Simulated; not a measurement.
# A thicker film of CaF2 (111) from two thinner ones

In a field along its normal an insulating film takes a dipole p. Written as a length, p/(ε₀AE), it should grow by 1 − 1/ε for each ångström added.

How it was computed: unnamed code, plane waves with PAW datasets (the program's set soft_2), PBEsol; fluorite films relaxed at a bulk in-plane lattice constant near the measured one, then held in weak fields of both signs with a dipole correction (A is the cell's area, E the outer field).

| run | distance between the outer atoms (Å) | p/(ε₀AE) (Å) |
| --- | --- | --- |
| 2 units | 4.640 | 3.712 |
| 3 units | 7.751 | 5.480 |
| 5 units | 13.966 | ? |

Q: Estimate the withheld value from the rows shown.

Two rows fix a line: slope = (5.480 − 3.712) / (7.751 − 4.640) = 0.5683, intercept 1.0751. That slope means ε = 1/(1 − 0.5683) = 2.32. At 13.966 it gives 0.5683 × 13.966 + 1.0751 = 9.012 Å, beyond the rows fitted. Rounding of the rows alone allows about ±0.004 Å there; two rows can't show whether the line holds.

The run itself gives 9.019 Å: a miss of +0.007 Å, or 0.1 % of the value. The length is met to within 1 %, though ε is more sensitive than the length: the two thickest films give ε = 2.32.

Caveats: This is the electronic response alone. A unit is one step of the cut along the normal (a plane, a pair of planes or a cell), and the layers relax along it, away from their bulk spacing where the functional's lattice constant differs from the one held.

Wall times in the study that this comes from, which may hold more runs than are used here (PBEsol, CaF2, k-mesh 12×12×1, cutoff 420 eV), all on 4 threads of Arm Neoverse V1, shared host:

| run | atoms | runs | wall time |
| --- | --- | --- | --- |
| relaxation of atoms | 6 | 3 | 13 to 26 s each |
| SCF | 6 | 2 | 6.3 s each |
| relaxation of atoms | 9 | 3 | 25 to 44 s each |
| SCF | 9 | 2 | 12 s each |
| relaxation of atoms and DOS | 15 | 1 | 2 min |
| SCF | 15 | 2 | 28 s each |
| relaxation of atoms | 15 | 2 | 61 to 62 s each |
